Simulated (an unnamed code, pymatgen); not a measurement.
# Indexing a powder pattern

Radiation: Cr Kα (mean) X-rays, λ = 2.291 Å. One phase. It contains Ag and Sc. Its calculated density is 6.58 g/cm³.

The pattern is calculated, not measured: kinematic powder X-ray diffraction, neutral independent atoms without anomalous dispersion, Lorentz-polarisation factor of an unpolarised beam without monochromator (pymatgen; no thermal factor). In this Laue class inequivalent planes fall at the same angle; a line is named by one strong member, which may differ between radiations. Listed are lines of intensity 2 or more between 0° and 90°.

```csv
2θ (°),d (Å),I
22.899,5.7707,63.5
33.658,3.9567,5.4
41.100,3.2633,52.4
46.782,2.8854,2.4
58.859,2.3313,100.0
60.192,2.2844,95.2
65.273,2.1240,25.8
75.484,1.8714,9.9
79.521,1.7910,3.2
82.928,1.7300,14.8
89.184,1.6316,34.5
```

Q: What are the crystal system, the lattice parameters and the possible space groups?

A cell with hexagonal axes accounts for every line: 1/d² = 4(h² + hk + k²)/(3a²) + l²/c². Least squares over the listed lines gives 4/(3a²) = 0.063877 and 1/c² = 0.030029 Å⁻².

```
2θ (°)  1/d² obs  hkl  1/d² calc
22.899   0.03003  001    0.03003
33.658   0.06388  100    0.06388
41.100   0.09390  011    0.09391
46.782   0.12012  002    0.12011
58.859   0.18399  012    0.18399
60.192   0.19163  110    0.19163
65.273   0.22166  111    0.22166
75.484   0.28554  201    0.28554
79.521   0.31174  112    0.31175
82.928   0.33413  103    0.33413
89.184   0.37562  202    0.37562
```

Cell: a = 4.5688 Å, c = 5.7707 Å; volume 104.3 Å³.

In the true structure no condition holds for general hkl: the lattice is primitive. The space group sets no further condition on zones or rows. Absences alone leave P3, P-3, P312, P321, P3m1, P31m, P-31m, P-3m1, P6, P-6, P6/m, P622, P6mm, P-6m2, P-62m and P6/mmm; intensities must choose among them.

The cell's mass is ρV/1.6605 = 414 u, which 1 × Sc2Ag3 (413.52 u each) matches.

The pattern was computed from this structure, Sc2Ag3, P-3m1 (no. 164):

```csv
site,atom,x,y,z
1a,Ag,0,0,0
2d,Ag,1/3,2/3,0.1766
2d,Sc,1/3,2/3,0.6817
```

The structure is made up (other elements in a known structure type) and was relaxed with DFT (PBEsol) in that symmetry; it need not be stable.

Measured cost of the runs behind these results (Sc2Ag3), all on 4 threads of Arm Neoverse V1, shared host:

| program | run | level | atoms | k-mesh | cutoff | wall time |
| --- | --- | --- | --- | --- | --- | --- |
| pymatgen | X-ray powder pattern | – | – | – | – | 1.5 s |
| unnamed code | cell relaxation | PBEsol | 5 | 7×7×5 | 420 eV | 16 s |

[Logs are printed without paths, hosts, clocks, repeated set-up lines and the standing remarks that a program may print on its own settings, such as how far it seeks lower states.]

[A formula made up here can match a known compound.]
